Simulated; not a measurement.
# I(V) of Fe(100) / 2 layers LiF / Fe(100), part 2 of 3

Aim: the current through Fe(100) / 2 layers LiF / Fe(100) against voltage, with the density solved under bias.

unnamed code; plane-wave DFT, PBE+D3(BJ), PAW files, collinear spin; relaxation of a short slab with its lowest layers held; PAW set soft_1 (the session's first sound run).

So far. Step 2 (Relaxation of a short slab): One spacing between layers goes from 2.90 Å at the start to 2.24 Å. The largest force component on a free atom ends at 0.012 eV/Å, under the tolerance of 0.03, after 31 steps.

**3. The bias sweep**

Bulk layers are now laid under and over the relaxed middle, so that the leads repeat exactly. The density is solved on a 7×7 mesh with one point along the slab's normal, since vacuum closes the cell; the transmission takes a finer 18×18 mesh, because tunnelling weighs small parts of the zone. The current is taken at 300 K, and the energy step of 0.036 eV resolves that Fermi function; the density is filled with the wider smearing of 0.1 eV, which the coarser mesh needs. The outer part of each lead acts as a reservoir.

t

This step: plane-wave DFT, PBE, PAW files, collinear spin; density and current solved under bias between two reservoirs (Landauer), middle relaxed in a short slab, bulk layers laid on; PAW set soft_1.

System of this step: Fe(100) / 2 layers LiF / Fe(100). The cell holds 35 atoms: 31 Fe, 2 F and 2 Li. Cell: a = 2.866 Å, b = 2.866 Å, c = 61.957 Å, α = 90.0°, β = 90.0°, γ = 90.0°. It derives from LiF and Fe. Regions: left lead, 16 atoms (16 Fe); barrier, 4 atoms (2 F and 2 Li); right lead, 15 atoms (15 Fe). Vacuum lies along c.

The input, input.yaml:

```yaml
crystal:
  lattice:
    - [2.8665, 0.0, 0.0]
    - [0.0, 2.8665, 0.0]
    - [0.0, 0.0, 61.9573066642]
  atoms:
    - { symbol: Fe, position: [0.5, 0.5, 0.1129810248], spin: 3.0 }
    - { symbol: Fe, position: [0.0, 0.0, 0.1361138896], spin: 3.0 }
    - { symbol: Fe, position: [0.5, 0.5, 0.1592467544], spin: 3.0 }
    - { symbol: Fe, position: [0.0, 0.0, 0.1823796193], spin: 3.0 }
    - { symbol: Fe, position: [0.5, 0.5, 0.2055124841], spin: 3.0 }
    - { symbol: Fe, position: [0.0, 0.0, 0.2286453489], spin: 3.0 }
    - { symbol: Fe, position: [0.5, 0.5, 0.2517782137], spin: 3.0 }
    - { symbol: Fe, position: [0.0, 0.0, 0.2749110786], spin: 3.0 }
    - { symbol: Fe, position: [0.5, 0.5, 0.2980439434], spin: 3.0 }
    - { symbol: Fe, position: [0.0, 0.0, 0.3211768082], spin: 3.0 }
    - { symbol: Fe, position: [0.5, 0.5, 0.344309673], spin: 3.0 }
    - { symbol: Fe, position: [0.0, 0.0, 0.3674425379], spin: 3.0 }
    - { symbol: Fe, position: [0.5, 0.5, 0.3905754027], spin: 3.0 }
    - { symbol: Fe, position: [0.0, 0.0, 0.4137082675], spin: 3.0 }
    - { symbol: Fe, position: [0.5, 0.5, 0.4378886816], spin: 3.0 }
    - { symbol: Fe, position: [0.0, 0.0, 0.4591140928], spin: 3.0 }
    - { symbol: F, position: [0.0, 0.0, 0.4963060853] }
    - { symbol: Li, position: [0.5, 0.5, 0.4952544573] }
    - { symbol: F, position: [0.5, 0.5, 0.5278972661] }
    - { symbol: Li, position: [0.0, 0.0, 0.5288827712] }
    - { symbol: Fe, position: [0.5, 0.5, 0.5650102478], spin: 3.0 }
    - { symbol: Fe, position: [0.0, 0.0, 0.5862917325], spin: 3.0 }
    - { symbol: Fe, position: [0.5, 0.5, 0.6094245973], spin: 3.0 }
    - { symbol: Fe, position: [0.0, 0.0, 0.6325574621], spin: 3.0 }
    - { symbol: Fe, position: [0.5, 0.5, 0.655690327], spin: 3.0 }
    - { symbol: Fe, position: [0.0, 0.0, 0.6788231918], spin: 3.0 }
    - { symbol: Fe, position: [0.5, 0.5, 0.7019560566], spin: 3.0 }
    - { symbol: Fe, position: [0.0, 0.0, 0.7250889214], spin: 3.0 }
    - { symbol: Fe, position: [0.5, 0.5, 0.7482217863], spin: 3.0 }
    - { symbol: Fe, position: [0.0, 0.0, 0.7713546511], spin: 3.0 }
    - { symbol: Fe, position: [0.5, 0.5, 0.7944875159], spin: 3.0 }
    - { symbol: Fe, position: [0.0, 0.0, 0.8176203807], spin: 3.0 }
    - { symbol: Fe, position: [0.5, 0.5, 0.8407532456], spin: 3.0 }
    - { symbol: Fe, position: [0.0, 0.0, 0.8638861104], spin: 3.0 }
    - { symbol: Fe, position: [0.5, 0.5, 0.8870189752], spin: 3.0 }
magnetization:
  spin_polarized: true
kpoints:
  mp_grid: { grid: [7, 7, 1] }
hamiltonian:
  xc: pbe
  pseudopotentials: { kind: paw, paw: { folder: soft_1 } }
scf:
  occupations: { method: fermi_dirac, width: 0.1 }
  max_iter: 80
output:
  current_voltage:
    leads: [[5, 7], [28, 30]]
    bias: [0.25, 0.5, 1.0]
    kmesh: [18, 18]
    de: 0.036
    electrode_ends: [15, 20]
  write_potential: true
  write_density: true
  volumetric_format: npy
  elf: true
```

Started as:

```bash
> dft run input.yaml --threads 4 --pin off --max-ram 15360MiB --backend cpu --events-out ev --progress --plain --runs-dir out
```

Numbers of over 12 decimals in the logs are rounded to 6 here.

The log of the run:

```text
[...]
Crystal: 35 atoms, lattice volume = 509.092 Å³
Basis set: ecut = 420 eV, 9955 PW (Γ)
Bands: 366, of which v1, the nominal top of the filled ones, is band 258 counted from 1 (257 counted from 0)
Symmetry: 8 space group operations
[...]
k-points: 10 of 49
[...]
Starting moments: Σ|m| = 93 μB on 31 of 35 sites
[...]
SCF iter   1: F=—  HF=-140922.558522 eV  |F-HF|=—  |Δ(HF+E_count)|=         —  Δρ=8.18e-2 (↑8.18e-2 ↓5.13e-2)  dr2=1.11e2  dr2_m=1.18e1  M=73.033 μB ∫|m|=74.214 μB  β_m=0.30  ethr=3.10e-3  ⟨swp⟩=6.2  Hψ=28281  notcnv=0  defer=559
[...]
SCF iter  17: F=-140922.474762 eV  HF=-140922.474762 eV  |F-HF|=2.44e-8  |Δ(HF+E_count)|=   1.54e-9  Δρ=8.44e-7 (↑4.83e-7 ↓8.44e-7)  dr2=2.66e-8  dr2_m=8.22e-10  M=73.501 μB ∫|m|=77.171 μB  ethr=8.14e-12  ⟨swp⟩=12.4  Hψ=37633  notcnv=0
SCF 1 converged in 17 iterations: F = -140922.474762 eV  dr2 = 2.66e-8
[...]
bias +0 V, iteration  1: dr2 2.77e-1 eV, mean Fermi level 12.3232 eV
bias +0 V, iteration  2: dr2 1.45e-1 eV, mean Fermi level 12.3256 eV
bias +0 V, iteration  3: dr2 4.08e-3 eV, mean Fermi level 12.3215 eV
bias +0 V, iteration  4: dr2 6.19e-4 eV, mean Fermi level 12.3264 eV
bias +0 V, iteration  5: dr2 1.16e-3 eV, mean Fermi level 12.3253 eV
bias +0 V, iteration  6: dr2 5.96e-4 eV, mean Fermi level 12.3259 eV
bias +0 V, iteration  7: dr2 5.16e-4 eV, mean Fermi level 12.3250 eV
bias +0 V, iteration  8: dr2 4.53e-5 eV, mean Fermi level 12.3263 eV
bias +0 V, iteration  9: dr2 1.60e-4 eV, mean Fermi level 12.3260 eV
bias +0 V, iteration 10: dr2 4.94e-5 eV, mean Fermi level 12.3259 eV
bias +0 V, iteration 11: dr2 1.59e-5 eV, mean Fermi level 12.3259 eV
bias +0 V, iteration 12: dr2 5.01e-6 eV, mean Fermi level 12.3261 eV
bias +0 V, iteration 13: dr2 6.76e-7 eV, mean Fermi level 12.3260 eV
bias +0 V, iteration 14: dr2 5.81e-7 eV, mean Fermi level 12.3260 eV
bias +0 V, iteration 15: dr2 1.10e-6 eV, mean Fermi level 12.3260 eV
bias +0 V, iteration 16: dr2 6.44e-8 eV, mean Fermi level 12.3260 eV
bias +0.25 V, iteration  1: dr2 3.30e2 eV, mean Fermi level 12.3280 eV
bias +0.25 V, iteration  2: dr2 3.95e1 eV, mean Fermi level 12.3192 eV
bias +0.25 V, iteration  3: dr2 2.35e-1 eV, mean Fermi level 12.3219 eV
bias +0.25 V, iteration  4: dr2 6.13e-1 eV, mean Fermi level 12.3259 eV
bias +0.25 V, iteration  5: dr2 1.62e-1 eV, mean Fermi level 12.3166 eV
bias +0.25 V, iteration  6: dr2 1.51e-1 eV, mean Fermi level 12.3265 eV
bias +0.25 V, iteration  7: dr2 4.73e-1 eV, mean Fermi level 12.3166 eV
bias +0.25 V, iteration  8: dr2 1.12e-2 eV, mean Fermi level 12.3243 eV
bias +0.25 V, iteration  9: dr2 2.42e-2 eV, mean Fermi level 12.3223 eV
bias +0.25 V, iteration 10: dr2 1.13e-3 eV, mean Fermi level 12.3234 eV
bias +0.25 V, iteration 11: dr2 1.70e-4 eV, mean Fermi level 12.3231 eV
bias +0.25 V, iteration 12: dr2 3.66e-4 eV, mean Fermi level 12.3232 eV
bias +0.25 V, iteration 13: dr2 1.03e-3 eV, mean Fermi level 12.3227 eV
bias +0.25 V, iteration 14: dr2 4.80e-4 eV, mean Fermi level 12.3236 eV
bias +0.25 V, iteration 15: dr2 1.88e-5 eV, mean Fermi level 12.3232 eV
bias +0.25 V, iteration 16: dr2 1.21e-5 eV, mean Fermi level 12.3230 eV
bias +0.25 V, iteration 17: dr2 7.50e-6 eV, mean Fermi level 12.3231 eV
bias +0.25 V, iteration 18: dr2 3.23e-6 eV, mean Fermi level 12.3230 eV
bias +0.25 V, iteration 19: dr2 6.05e-6 eV, mean Fermi level 12.3230 eV
bias +0.25 V, iteration 20: dr2 1.58e-6 eV, mean Fermi level 12.3231 eV
bias +0.25 V, iteration 21: dr2 3.04e-7 eV, mean Fermi level 12.3230 eV
bias +0.25 V, iteration 22: dr2 7.75e-8 eV, mean Fermi level 12.3230 eV
bias +0.5 V, iteration  1: dr2 6.74e-4 eV, mean Fermi level 12.3201 eV
bias +0.5 V, iteration  2: dr2 2.47e-4 eV, mean Fermi level 12.3201 eV
[...]
bias +0.5 V, iteration 10: dr2 7.07e-7 eV, mean Fermi level 12.3201 eV
bias +0.5 V, iteration 11: dr2 1.71e-7 eV, mean Fermi level 12.3201 eV
bias +0.5 V, iteration 12: dr2 4.64e-8 eV, mean Fermi level 12.3201 eV
bias +1 V, iteration  1: dr2 2.80e-4 eV, mean Fermi level 12.3141 eV
bias +1 V, iteration  2: dr2 8.24e-5 eV, mean Fermi level 12.3139 eV
bias +1 V, iteration  3: dr2 2.20e-5 eV, mean Fermi level 12.3140 eV
bias +1 V, iteration  4: dr2 6.82e-6 eV, mean Fermi level 12.3138 eV
bias +1 V, iteration  5: dr2 2.05e-5 eV, mean Fermi level 12.3139 eV
bias +1 V, iteration  6: dr2 2.86e-6 eV, mean Fermi level 12.3138 eV
bias +1 V, iteration  7: dr2 2.39e-7 eV, mean Fermi level 12.3138 eV
bias +1 V, iteration  8: dr2 6.94e-7 eV, mean Fermi level 12.3138 eV
bias +1 V, iteration  9: dr2 7.04e-8 eV, mean Fermi level 12.3138 eV
transmission: 396 of 3960 steps passed
transmission: 792 of 3960 steps passed
[...]
transmission: 4400 of 4400 steps passed
[...]
SCF converged after 17 iterations
Magnetization: 73.5008 μB (294.7504 up, 221.2496 down)
Absolute magnetization: 77.1742 μB (∫|ρ↑−ρ↓|, with the PAW one-centre terms)
[...]
Per-site moments (μB) at R_I (Å): [(2.983640, 1.024016), (2.415108, 1.024016), (2.413825, 1.024016), (2.291726, 1.024016), (2.298312, 1.024016), (2.274296, 1.024016), (2.280373, 1.024016), (2.269263, 1.024016), (2.275313, 1.024016), (2.273861, 1.024016), (2.277941, 1.024016), (2.294438, 1.024016), (2.299582, 1.024016), (2.490037, 1.024016), (2.363163, 0.996665), (2.843336, 0.950530), (0.025253, 0.832575), (-0.0016151 [...]
Free energy (F): -140922.474762 eV
[...]
Internal energy: -140921.394247 eV  (E = F + TS)
E sigma→0 (E₀):  -140921.934504 eV
Entropy (-TS):   -1.080515 eV (-30.872 meV/atom)
Fermi energy:    12.319603 eV
[...]
--- Band table (eV; the first three rows and the last of 20) ---
  k-point 0 ↑: bands = [... 254 lower, 11.0950, 11.1506, 11.2008, 11.2040, 11.2142, 11.2142, 11.2275, 11.2578, ... 104 higher]
  k-point 1 ↑: bands = [... 254 lower, 11.0789, 11.0796, 11.1197, 11.1384, 11.1674, 11.1767, 11.2129, 11.2646, ... 104 higher]
  k-point 2 ↑: bands = [... 254 lower, 11.0981, 11.1025, 11.1075, 11.1471, 11.1553, 11.1735, 11.1747, 11.1980, ... 104 higher]
  k-point 9 ↓: bands = [... 254 lower, 14.2522, 14.2531, 14.2565, 14.2568, 14.2670, 14.2678, 14.2717, 14.2800, ... 104 higher]
--- Current–voltage curve ---
  leads      : [5, 7] from 7.00 to 25.63 and [28, 30] from 36.33 to 54.96 Å, reservoirs outside 18.86 and 43.10
  electrodes : end at 28.45 and 35.01 Å
  density    : 388 bands, filled at a thermal energy of 1.000e-1 eV; current at 300 K
  bias (V)   current (A)   every other point   every other energy   edges, levels   drop (V)   electrons moved   misfit (meV)   iterations
        +0      0.0000e0            0.0000e0             0.0000e0        0.0000e0     +0.000            0.00e0           45.5   16
     +0.25     4.0837e-8           3.9018e-8            4.1109e-8       2.8463e-9     +0.250           2.27e-3           45.6   22
      +0.5     9.4393e-8           7.5875e-8            9.4046e-8       2.1642e-9     +0.499           4.53e-3           45.7   12
        +1     1.9977e-7           2.0631e-7            1.9953e-7       1.7533e-8     +0.998           9.09e-3           45.7   9
  At 0 V the conductance is 5.1157e-7 S, 6.2259e12 S/m².
```

Elapsed: 85 min, on 4 threads of Arm Neoverse V1, shared host; peak memory 6.8 GiB.

Reading the cycles: dr2 is the Hartree energy of the density residual (eV), the measure of convergence; HF is the Harris–Foulkes estimate of the energy, which meets the free energy F at convergence.

This step gave:

| Quantity | Value |
| --- | --- |
| free energy | -140922.4748 eV |
| energy at zero smearing | -140921.9345 eV |
| Fermi energy | 12.32 eV |
| total moment | 73.50 μB |
| absolute magnetization | 77.17 μB |
| conductance at 0 V | 6.23e12 S/m² |
| conductance at 0 V per cell | 0.006603 G₀ |
| current at 0.25 V | 4.08e-8 A |
| voltage drop at 0.25 V | 0.2497 V |
| current at 0.5 V | 9.44e-8 A |
| voltage drop at 0.5 V | 0.4990 V |
| current at 1 V | 2.00e-7 A |
| voltage drop at 1 V | 0.9979 V |
| cell area | 8.217 Å² |
| I/V at the lowest positive bias, per cell | 0.002108 G₀ |

Cell area 8.217 Å². Current through one cell against bias:

```csv
bias (V),I (nA),current ampere up (nA),current_ampere down (nA)
0.000,0,0,0
0.250,40.8,29.7,11.1
0.500,94.4,61.8,32.6
1.000,200,169,31.2
```

Curves for up to five of the biases; the window between the two Fermi levels is ±V/2. Transmission per spin, zone mean, spin up against energy, zero at the mean Fermi level; read off at these points:

```csv
energy (eV),0 V,0.25 V,0.5 V,1 V
-0.792,-,-,-,0.0109
-0.684,-,-,-,0.0186
-0.576,-,-,-,0.00654
-0.468,-,-,0.00545,0.00870
-0.324,-,0.00379,0.00412,0.00579
-0.216,0.00385,0.00345,0.00346,0.00587
-0.108,0.00327,0.00338,0.00280,0.00390
0.000,0.00302,0.00288,0.00296,0.00348
0.108,0.00285,0.00288,0.00302,0.00325
0.216,0.00370,0.00291,0.00307,0.00456
0.324,-,0.00285,0.00298,0.00335
0.468,-,-,0.00329,0.00311
0.576,-,-,-,0.00307
0.684,-,-,-,0.00296
0.792,-,-,-,0.00320
```

Curves for up to five of the biases; the window between the two Fermi levels is ±V/2. Transmission per spin, zone mean, spin down against energy, zero at the mean Fermi level; read off at these points:

```csv
energy (eV),0 V,0.25 V,0.5 V,1 V
-0.792,-,-,-,0.00117
-0.720,-,-,-,0.00105
-0.648,-,-,-,8.9e-4
-0.540,-,-,0.00342,8.1e-4
-0.468,-,-,0.00571,0.00199
-0.396,-,0.00384,0.00602,0.00147
-0.324,-,0.00339,0.00347,4.0e-4
-0.252,0.00301,0.00228,0.0175,7.7e-4
-0.144,0.00277,0.00188,0.00140,4.6e-4
-0.072,0.00242,0.00788,4.5e-4,2.5e-4
0.000,0.0183,0.00112,2.6e-4,2.4e-4
0.072,0.0294,4.0e-4,2.3e-4,1.3e-4
0.144,9.5e-4,2.7e-4,1.2e-4,1.5e-4
0.252,1.9e-4,3.4e-4,1.7e-4,1.3e-4
0.324,-,9.4e-5,3.0e-4,1.3e-4
0.396,-,1.1e-4,6.5e-5,1.2e-4
0.468,-,-,8.3e-5,2.6e-4
0.540,-,-,1.1e-4,3.3e-4
0.648,-,-,-,1.6e-4
0.720,-,-,-,3.0e-4
0.792,-,-,-,6.9e-4
```

Table of open channels of the leads at 0 V, zone mean by energy, zero at the Fermi level:

```csv
energy (eV),channels left up,channels_left down,channels right up,channels_right down
-0.288,2.19,1.19,2.19,1.23
-0.252,2.20,1.13,2.20,1.14
-0.216,2.17,1.12,2.17,1.10
-0.180,2.20,1.04,2.20,1.06
-0.144,2.18,1.03,2.18,1.03
-0.108,2.10,0.994,2.10,0.981
-0.072,2.07,0.969,2.06,0.981
-0.036,2.07,0.858,2.06,0.870
0.000,1.93,0.883,1.93,0.870
0.036,1.91,0.870,1.91,0.870
0.072,1.76,0.815,1.76,0.815
0.108,1.54,0.796,1.54,0.821
0.144,1.44,0.846,1.44,0.821
0.180,1.23,0.883,1.23,0.883
0.216,1.21,0.907,1.21,0.907
0.252,1.13,0.858,1.13,0.858
0.288,1.10,0.895,1.10,0.895
```

The Hartree potential energy less that at 0 V, planar mean by z:

```csv
z (Å),0.25 V (eV),0.5 V (eV),1 V (eV)
0,-0.00296,-0.00576,-0.0109
2,0.0449,0.0900,0.180
4,0.0919,0.184,0.368
6,0.123,0.246,0.492
8,0.122,0.244,0.488
10,0.122,0.244,0.488
12,0.122,0.244,0.488
14,0.122,0.244,0.487
16,0.122,0.243,0.486
18,0.122,0.243,0.485
20,0.122,0.243,0.486
22,0.122,0.243,0.486
24,0.122,0.243,0.486
26,0.122,0.242,0.486
28,0.122,0.244,0.489
30,0.0841,0.168,0.337
32,-0.0214,-0.0421,-0.0840
34,-0.117,-0.233,-0.466
36,-0.128,-0.255,-0.511
38,-0.128,-0.255,-0.511
40,-0.128,-0.256,-0.512
42,-0.128,-0.256,-0.512
44,-0.128,-0.256,-0.512
46,-0.128,-0.256,-0.511
48,-0.128,-0.256,-0.512
50,-0.128,-0.256,-0.512
52,-0.128,-0.256,-0.512
54,-0.128,-0.256,-0.512
56,-0.129,-0.257,-0.515
58,-0.0971,-0.194,-0.386
60,-0.0498,-0.0995,-0.198
```

Spin density in the ca plane at fractional y = 0.500, with atoms of Fe and Li and F within 0.2 Å of it.

Values in e/Å³, 5 rows by 16 columns, each cell a mean:
```
0.0 0.0 0.0 0.0 0.0 0.0 0.0 0.0 0.0 0.0 0.0 0.0 0.1 0.0 0.0 0.0
0.0 1.1 0.2 0.0 1.1 0.2 0.0 0.0 0.0 0.0 0.0 0.1 1.4 0.1 0.2 1.1
0.0 2.6 0.6 0.1 2.8 0.4 0.0 0.0 0.0 0.0 0.0 0.2 3.5 0.3 0.6 2.7
0.0 0.5 0.1 0.0 0.5 0.1 0.0 0.0 0.0 0.0 0.0 0.1 0.6 0.0 0.1 0.5
0.0 0.0 0.0 0.0 0.0 0.0 0.0 0.0 0.0 0.0 0.0 0.0 0.0 0.0 0.0 0.0
```
Columns run along c (16.0 Å, from fractional 0.37 to 0.62 of the cell), rows up along a (2.9 Å). Atoms in or near the plane, at fractional coordinates: Fe at (0.39, 0.50), Fe at (0.44, 0.50), Li at (0.50, 0.50), F at (0.53, 0.50), Fe at (0.57, 0.50), Fe at (0.61, 0.50).

ELF in the ca plane at fractional y = 0.500, with atoms of Fe and Li and F within 0.2 Å of it. It is the smooth field of the valence electrons, not physical close to the nuclei.

Values, 5 rows by 16 columns, each cell a mean:
```
0.25 0.35 0.24 0.27 0.34 0.22 0.31 0.34 0.10 0.03 0.09 0.33 0.12 0.20 0.32 0.32
0.34 0.29 0.35 0.30 0.29 0.38 0.29 0.43 0.14 0.29 0.38 0.77 0.25 0.42 0.28 0.26
0.52 0.23 0.54 0.42 0.24 0.59 0.37 0.43 0.19 0.77 0.45 0.69 0.32 0.67 0.33 0.26
0.25 0.33 0.25 0.24 0.33 0.26 0.26 0.41 0.12 0.08 0.29 0.72 0.19 0.28 0.26 0.28
0.30 0.34 0.30 0.33 0.33 0.28 0.36 0.31 0.09 0.03 0.04 0.14 0.11 0.25 0.36 0.33
```
Columns run along c (16.0 Å, from fractional 0.35 to 0.61 of the cell), rows up along a (2.9 Å). Atoms in or near the plane, at fractional coordinates: Fe at (0.39, 0.50), Fe at (0.44, 0.50), Li at (0.50, 0.50), F at (0.53, 0.50), Fe at (0.57, 0.50).

Valence density in the ca plane at fractional y = 0.500, with atoms of Fe and Li and F within 0.2 Å of it. It is the smooth field of the valence electrons, not physical close to the nuclei.

Ten steps, logarithmic in the rise over the least value, from '0' (0 e/Å³) to '9' (25 e/Å³), each cell a mean:
```
11111111000000000000000011111111111111111111
11233211000000000122200123321112332111123321
12577521000014300356421268731114785211147752
12799621000047611478631389951125997311269972
12699621000036511367521379841125897311258962
11355311000001100234310146521112554211135531
11112111000000000011100012111111121111111211
11111111000000000000000001111111111111111111
```
Columns run along c (16.0 Å, from fractional 0.42 to 0.68 of the cell), rows up along a (2.9 Å). Atoms in or near the plane, at fractional coordinates: Fe at (0.44, 0.50), Li at (0.50, 0.50), F at (0.53, 0.50), Fe at (0.57, 0.50), Fe at (0.61, 0.50), Fe at (0.66, 0.50).

The biased cycles converged, and the potential of a lead differs from one period to the next by at most 46 meV, within some hundredths of an eV as wanted.

By hand: at 1 V the transmission averages 0.00258 per spin between −V/2 and V/2, so I ≈ G0 T V = 7.748×10⁻⁵ S × 0.00258 × 1 V = 2.0e-7 A, against 2.0e-7 A from the program's sum.

**4. Slope of the curve**

e

This step: plane-wave DFT, PBE, PAW files, collinear spin; density and current solved under bias between two reservoirs (Landauer), differences of the sweep; PAW set soft_1.

The dI/dV by differences by bias:

```csv
bias (V),dI/dV by differences (G0 a cell)
0.125,0.00211
0.375,0.00276
0.750,0.00272
```

(Part 2 of 3 ends here.)

[Logs are printed without paths, hosts, clocks, repeated set-up lines and the standing remarks that a program may print on its own settings, such as how far it seeks lower states.]

[Hosts, paths, dates, database ids (printed as entryN), source tags and the programs' standing remarks are cut or masked in the printed files.]
